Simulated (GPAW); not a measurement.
## YI3 monolayer: work function by functional and basis

Aim: the work function of both faces of YI3 monolayer, and its spread over functionals and bases. Where a layer proves gapped, the work function hangs on where the smearing puts the Fermi level, and the band edges take its place.

Calculated with GPAW 26.7.0; GPAW, PAW setups; layer in a repeated cell with vacuum, relaxation of atoms and in-plane cell, in the first sound run; inputs show where later runs differ.

Report form: the programs' logs are mostly left out.

## 1. Set-up

The cell holds 8 atoms: 6 I and 2 Y. Its edges and angles: a = 8.093 Å, b = 8.093 Å, c = 21.690 Å, α = 90.0°, β = 90.0°, γ = 120.0°. Vacuum lies along c.

## 2. Relaxing the atoms

Forces are removed first; all later runs use this geometry.

The input, run.py:

```python
import json
import numpy as np
from ase import Atoms
from ase.filters import FrechetCellFilter
from ase.optimize import BFGS
from gpaw import GPAW, PW

slab = Atoms(
    ['I', 'I', 'I', 'Y', 'Y', 'I', 'I', 'I'],
    positions=[
        [5.17920, 0.00000, 9.00000],
        [-2.58960, 4.48532, 9.00000],
        [1.45665, 2.52299, 9.00000],
        [-0.00000, 4.67221, 10.84509],
        [4.04625, 2.33610, 10.84509],
        [2.91330, 0.00000, 12.69018],
        [-1.45665, 2.52299, 12.69018],
        [2.58960, 4.48532, 12.69018]],
    cell=[[8.0925, 0.0, 0.0], [-4.04625, 7.00831, 0.0], [0.0, 0.0, 21.6902]],
    pbc=[True, True, True])

slab.calc = GPAW(mode=PW(600), xc='PBE', kpts={'size': (6, 6, 1), 'gamma': True},
                 occupations={'name': 'fermi-dirac', 'width': 0.05}, nbands='160%',
                 convergence={'density': 1e-05}, maxiter=200,
                 symmetry={'tolerance': 1e-3}, txt='slab.txt')
result = {}
# The in-plane cell is free; stress needs a cell that repeats along all three vectors
path = []
opt = BFGS(FrechetCellFilter(slab, mask=[1, 1, 0, 0, 0, 1]), maxstep=0.2)
opt.attach(lambda: path.append((slab.get_potential_energy(), slab.positions.tolist(), slab.get_forces().tolist())))
result['relaxed'] = bool(opt.run(fmax=0.02, steps=45))
result['path'] = path
result['cell'] = slab.cell.tolist()
print('in-plane lattice', slab.cell.cellpar().round(4)[[0, 1, 5]])
energy = slab.get_potential_energy()
fermi = slab.calc.get_fermi_level()
v = slab.calc.get_electrostatic_potential().mean((0, 1)) - fermi
n = slab.calc.get_pseudo_density().mean((0, 1))
L = slab.cell[2, 2]
z = np.arange(len(v)) * L / len(v)
low, high = slab.positions[:, 2].min(), slab.positions[:, 2].max()
below, above = np.interp([low - 6.8, high + 6.8], z, v)
slopes = [np.interp(x, z, np.gradient(v, z)) for x in (low - 6.8, high + 6.8)]
eps = np.array([[slab.calc.get_eigenvalues(k, s) for k in range(len(slab.calc.get_ibz_k_points()))]
                for s in range(slab.calc.get_number_of_spins())]) - fermi
top, bottom = eps[eps < 0].max(), eps[eps > 0].min()
dipole = slab.get_dipole_moment()[2]
print(f'energy {energy:.4f} eV, Fermi level {fermi:.4f} eV, dipole {dipole:.5f} e A')
print(f'potential 6.8 A off the faces, from the Fermi level: lower {below:.4f} eV, upper {above:.4f} eV')
print(f'slope of the potential there: lower {slopes[0]:.5f}, upper {slopes[1]:.5f} eV/A')
print(f'nearest levels on the mesh: {top:.4f} and {bottom:.4f} eV')
print('magnetic moment', round(slab.get_magnetic_moment(), 3))
result.update(energy=energy, fermi=fermi, dipole=dipole, below=below, above=above, slopes=slopes, edges=[top, bottom],
              z=z.tolist(), v=v.tolist(), n=n.tolist(), positions=slab.positions.tolist(),
              forces=slab.get_forces(apply_constraint=False).tolist(), moments=slab.get_magnetic_moments().tolist())
json.dump(result, open('result.json', 'w'))
```

On the command line:

```
$ OMP_NUM_THREADS=1 OPENBLAS_NUM_THREADS=1 python run.py
```

Elapsed: 80 min, on 1 thread of Arm Neoverse V1, shared host; peak memory 1.4 GiB.

This step gave:

```yaml
dipole_along_the_normal: -1.63e-4 e·Å
levels_nearest_the_fermi_level_on_the_mesh: -1.602, 1.546 eV from the Fermi level
```

Electrostatic potential energy of an electron (without an applied field's), less the Fermi level, planar mean against z:

z (Å), electrostatic potential energy of an electron (without an applied field's), less the Fermi level, planar mean (eV) and a bar from the least value:
```
        0        5.0 ##############################
        1        5.0 ##############################
        2        5.0 ##############################
        3        5.0 ##############################
        4        5.0 ##############################
        5        5.0 ##############################
        6        5.0 ##############################
        7        4.9 ##############################
        8        3.1 ###########################
        9      -11.7 
       10       -1.3 ###################
       11       -5.4 ###########
       12       -3.6 ###############
       13       -6.3 ##########
       14        4.3 #############################
       15        5.0 ##############################
       16        5.0 ##############################
       17        5.0 ##############################
       18        5.0 ##############################
       19        5.0 ##############################
       20        5.0 ##############################
       21        5.0 ##############################
```

The pseudo valence density, planar mean oscillates, so the rows of the table below give means over windows of 1 Å about each position, cut where the curve ends. Its maxima inside the range that stand out by 2 % of the span (Å: e/Å³): 8.7: 0.221, 9.5: 0.250, 10.8: 0.362, 12.1: 0.250, 13.0: 0.221. Its minima: 9.0: 0.116, 10.1: 0.195, 11.6: 0.195, 12.7: 0.116.

The pseudo valence density, planar mean by z; means over each step:

```
z (Å)  pseudo valence density, planar mean (e/Å³)
    5                                      1.7e-5
    6                                      3.5e-4
    7                                     0.00702
    8                                      0.0993
    9                                       0.178
   10                                       0.225
   11                                       0.297
   12                                       0.213
   13                                       0.172
   14                                      0.0492
   15                                     0.00280
   16                                      1.4e-4
   17                                      6.6e-6
```

The relaxation lowered the energy of the cell by 0.505 eV (energies extrapolated to zero smearing; the optimiser's log prints free energies). The largest force left on a free atom is 0.0082 eV/Å.

## 3. The slab's potential

The work function is the vacuum plateau of the electrostatic potential less the Fermi level; a dipole layer lets the two faces have plateaus of their own.

This step: GPAW, PAW setups; slab in vacuum (GPAW 26.7.0).

The cell differs from the one that the last finished run ended in (c 21.690 → 21.532 Å).

The input, run.py:

```python
import json
import numpy as np
from ase import Atoms
from gpaw import GPAW, PW

slab = Atoms(
    ['I', 'I', 'I', 'Y', 'Y', 'I', 'I', 'I'],
    positions=[
        [4.95142, 0.00000, 9.00000],
        [-2.47571, 4.28806, 9.00000],
        [1.37853, 2.38769, 9.00000],
        [-0.00000, 4.45050, 10.76608],
        [3.85424, 2.22525, 10.76608],
        [2.75707, 0.00000, 12.53216],
        [-1.37853, 2.38769, 12.53216],
        [2.47571, 4.28806, 12.53216]],
    cell=[[7.70849, 0.0, 0.0], [-3.85424, 6.67575, 0.0], [0.0, 0.0, 21.5322]],
    pbc=[True, True, False])

slab.calc = GPAW(mode=PW(400), xc='PBE', kpts={'size': (6, 6, 1), 'gamma': True},
                 occupations={'name': 'fermi-dirac', 'width': 0.05}, nbands='160%',
                 convergence={'density': 1e-05}, maxiter=200,
                 poissonsolver={'dipolelayer': 'xy'},
                 symmetry={'tolerance': 1e-3}, txt='slab.txt')
result = {}
energy = slab.get_potential_energy()
fermi = slab.calc.get_fermi_level()
v = slab.calc.get_electrostatic_potential().mean((0, 1)) - fermi
n = slab.calc.get_pseudo_density().mean((0, 1))
L = slab.cell[2, 2]
z = np.arange(len(v)) * L / len(v)
low, high = slab.positions[:, 2].min(), slab.positions[:, 2].max()
below, above = np.interp([low - 6.8, high + 6.8], z, v)
slopes = [np.interp(x, z, np.gradient(v, z)) for x in (low - 6.8, high + 6.8)]
eps = np.array([[slab.calc.get_eigenvalues(k, s) for k in range(len(slab.calc.get_ibz_k_points()))]
                for s in range(slab.calc.get_number_of_spins())]) - fermi
top, bottom = eps[eps < 0].max(), eps[eps > 0].min()
dipole = slab.get_dipole_moment()[2]
print(f'energy {energy:.4f} eV, Fermi level {fermi:.4f} eV, dipole {dipole:.5f} e A')
print(f'potential 6.8 A off the faces, from the Fermi level: lower {below:.4f} eV, upper {above:.4f} eV')
print(f'slope of the potential there: lower {slopes[0]:.5f}, upper {slopes[1]:.5f} eV/A')
print(f'nearest levels on the mesh: {top:.4f} and {bottom:.4f} eV')
print('magnetic moment', round(slab.get_magnetic_moment(), 3))
result.update(energy=energy, fermi=fermi, dipole=dipole, below=below, above=above, slopes=slopes, edges=[top, bottom],
              z=z.tolist(), v=v.tolist(), n=n.tolist(), positions=slab.positions.tolist(),
              forces=slab.get_forces(apply_constraint=False).tolist(), moments=slab.get_magnetic_moments().tolist())
json.dump(result, open('result.json', 'w'))
```

It took 2.6 min on 1 thread; peak memory 0.53 GiB.

Numbers from this step:

```
dipole along the normal                    : -9.04e-4 e·Å
levels nearest the Fermi level on the mesh : -1.726, 1.421 eV from the Fermi level
upper work function                        : 4.904 eV
lower work function                        : 4.898 eV
upper ionisation energy                    : 6.629 eV
```

Electrostatic potential energy of an electron (without an applied field's), less the Fermi level, planar mean against z:

```
z (Å)  electrostatic potential energy of an electron (without an applied field's), less the Fermi level, planar mean (eV)
    0                                                                                                                4.90
    1                                                                                                                4.90
    2                                                                                                                4.90
    3                                                                                                                4.90
    4                                                                                                                4.90
    5                                                                                                                4.90
    6                                                                                                                4.89
    7                                                                                                                4.78
    8                                                                                                                2.51
    9                                                                                                               -12.1
   10                                                                                                               -1.42
   11                                                                                                               -4.99
   12                                                                                                               -4.90
   13                                                                                                               -4.74
   14                                                                                                                4.31
   15                                                                                                                4.87
   16                                                                                                                4.90
   17                                                                                                                4.90
   18                                                                                                                4.90
   19                                                                                                                4.90
   20                                                                                                                4.90
   21                                                                                                                4.90
```

The pseudo valence density, planar mean oscillates, so the rows of the table below give means over windows of 1 Å about each position, cut where the curve ends. Its maxima inside the range that stand out by 2 % of the span (Å: e/Å³): 8.6: 0.218, 9.5: 0.251, 10.8: 0.370, 12.1: 0.251, 12.9: 0.218. Its minima: 9.0: 0.117, 10.1: 0.198, 11.4: 0.198, 12.5: 0.117.

Pseudo valence density, planar mean against z; means over each step:

```
z (Å)  pseudo valence density, planar mean (e/Å³)
    5                                      2.2e-5
    6                                      4.5e-4
    7                                     0.00897
    8                                       0.115
    9                                       0.179
   10                                       0.230
   11                                       0.290
   12                                       0.207
   13                                       0.171
   14                                      0.0411
   15                                     0.00226
   16                                      1.1e-4
   17                                      5.5e-6
```

The layer is gapped, so the Fermi level lies somewhere inside the gap, set by smearing and numerics, and these work functions are no property of the material; the band edges below the vacuum level are. The potential is flat to 3.5e-5 eV/Å where it is read, so the vacuum is wide enough.

## 4. Self-consistent run: xc = "revPBE"

The same geometry under revPBE, to see how far the functional moves the levels against the vacuum.

Changes to run.py since step 3:

```diff
@@ -19,3 +19,3 @@
 
-slab.calc = GPAW(mode=PW(400), xc='PBE', kpts={'size': (6, 6, 1), 'gamma': True},
+slab.calc = GPAW(mode=PW(400), xc='revPBE', kpts={'size': (6, 6, 1), 'gamma': True},
                  occupations={'name': 'fermi-dirac', 'width': 0.05}, nbands='160%',
```

The job ended after 2.6 min (1 thread; peak memory 0.53 GiB).

This step gave:

* dipole along the normal: -9.05e-4 e·Å
* levels nearest the Fermi level on the mesh: -1.725, 1.484 eV from the Fermi level
* upper work function: 4.840 eV
* lower work function: 4.835 eV
* upper ionisation energy: 6.565 eV

Table of electrostatic potential energy of an electron (without an applied field's), less the Fermi level, planar mean by z:

```
z (Å)  electrostatic potential energy of an electron (without an applied field's), less the Fermi level, planar mean (eV)
    0                                                                                                                4.84
    1                                                                                                                4.83
    2                                                                                                                4.83
    3                                                                                                                4.83
    4                                                                                                                4.83
    5                                                                                                                4.83
    6                                                                                                                4.83
    7                                                                                                                4.71
    8                                                                                                                2.46
    9                                                                                                               -12.2
   10                                                                                                               -1.49
   11                                                                                                               -5.08
   12                                                                                                               -4.97
   13                                                                                                               -4.79
   14                                                                                                                4.25
   15                                                                                                                4.81
   16                                                                                                                4.84
   17                                                                                                                4.84
   18                                                                                                                4.84
   19                                                                                                                4.84
   20                                                                                                                4.84
   21                                                                                                                4.84
```

The pseudo valence density, planar mean oscillates, so the rows of the table below give means over windows of 1 Å about each position, cut where the curve ends. Its maxima inside the range that stand out by 2 % of the span (Å: e/Å³): 8.6: 0.218, 9.5: 0.251, 10.8: 0.370, 12.1: 0.251, 12.9: 0.218. Its minima: 9.0: 0.117, 10.1: 0.198, 11.4: 0.198, 12.5: 0.117.

Table of pseudo valence density, planar mean by z; means over each step:

z (Å), pseudo valence density, planar mean (e/Å³) and a bar:
```
        5      0.000 
        6      0.000 
        7      0.009 #
        8      0.115 ############
        9      0.179 ###################
       10      0.230 ########################
       11      0.289 ##############################
       12      0.207 #####################
       13      0.171 ##################
       14      0.041 ####
       15      0.002 
       16      0.000 
       17      0.000
```

Force by atom:

```
atom  x (eV/Å)  y (eV/Å)  z (eV/Å)   size
  I1     0.040     0.000    -0.111  0.118
  I2    -0.020     0.034    -0.111  0.118
  I3    -0.020    -0.034    -0.111  0.118
  Y4     0.000     0.000     0.000  0.000
  Y5     0.000     0.000     0.000  0.000
  I6    -0.040     0.000     0.111  0.118
  I7     0.020    -0.034     0.111  0.118
  I8     0.020     0.034     0.111  0.118
```

The highest filled level lies 1.73 eV under the Fermi level, so the ionisation energy from the upper face is 4.840 + 1.73 = 6.565 eV, against 6.629 eV in the base run.

## 5. Self-consistent run: xc = "vdW-DF2"

The same geometry under vdW-DF2, to see how far the functional moves the levels against the vacuum (the van der Waals functionals take revPBE setups).

Changes to run.py since step 4:

```diff
@@ -19,3 +19,3 @@
 
-slab.calc = GPAW(mode=PW(400), xc='revPBE', kpts={'size': (6, 6, 1), 'gamma': True},
+slab.calc = GPAW(mode=PW(400), xc='vdW-DF2', kpts={'size': (6, 6, 1), 'gamma': True},
                  occupations={'name': 'fermi-dirac', 'width': 0.05}, nbands='160%',
```

The job ended after 3 min (1 thread; peak memory 1.1 GiB).

This step gave:

```yaml
dipole_along_the_normal: -9.06e-4 e·Å
levels_nearest_the_fermi_level_on_the_mesh: -1.917, 1.175 eV from the Fermi level
upper_work_function: 4.984 eV
lower_work_function: 4.978 eV
upper_ionisation_energy: 6.901 eV
```

The highest filled level lies 1.92 eV under the Fermi level, so the ionisation energy from the upper face is 4.984 + 1.92 = 6.901 eV, against 6.629 eV in the base run.

(Part 1 of 2 ends here.)

[Logs are printed without paths, hosts, clocks, repeated set-up lines and the standing remarks that a program may print on its own settings, such as how far it seeks lower states.]

[Hosts, paths, dates, database ids (printed as entryN), source tags and the programs' standing remarks are cut or masked in the printed files.]
